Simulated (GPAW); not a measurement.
Records of electronic-structure calculations.

### zinc-blende (GaAs)₁₋ₓ(InAs)ₓ at x = 0.75: the As K absorption edge

The cell holds 16 atoms: 6 In, 8 As and 2 Ga. Cell: a = 8.424 Å, b = 8.424 Å, c = 8.424 Å, α = 60.0°, β = 60.0°, γ = 60.0°. 16-atom zinc-blende cell, 6 of 8 Ga sites taken by In at random, lattice constants typed for the ends and interpolated (Vegard), atoms relaxed.

| Quantity | Value |
| --- | --- |
| method | X-ray absorption from dipole matrix elements to empty bands, plane-wave PAW LDA (and 2 further levels or steps) |
| program | GPAW 26.7.0 |
| settings of one run | absorber element As, edge K, core hole XCH, cutoff 400 eV, 3×3×3 k-mesh, smearing width 0.1 eV, charge keyword -1 e, hole distance 8.424 Å, k mesh spectrum 4×4×4, empty bands 216, core width tabulated 2.14 eV |
| cost | 6 runs, 22 min in all on 4 MPI ranks of Arm Neoverse V2, shared host (the runs of this entry) |
| absorber and edge | As K, atom 6 of the ground-state input (counted from 1) |
| surroundings | 1 Ga at 2.48 Å and 3 In at 2.61 Å (distorted tetrahedral) |
| highest intensity below 24 eV | 3.4 eV above the zero, height 1.52 |

The As K edge of atom 6, with 1 Ga at 2.48 Å and 3 In at 2.61 Å (distorted tetrahedral), has its highest intensity of the first 24 eV at 3.4 eV above the zero, 1.5 times the mean level of the first 20 eV (Gaussian full width 2.14 eV up to 4 eV, rising linearly to 3.5 eV at 25 eV). The script folds with a Gaussian, whereas the core hole's own line is a Lorentzian, so the onset is too steep and the first peak too high.

[Hosts, paths, dates, database ids (printed as entryN), source tags and the programs' standing remarks are cut or masked in the printed files.]

[Lists of maxima count a maximum above −3 eV only where it reaches 4 % of the highest in the window and stands out from its surroundings by 2 % of it (1.5 % where it reaches 55 %); shoulders and weaker maxima are passed over, and of the rest the first, up to two pre-edge ones and the few strongest are named.]
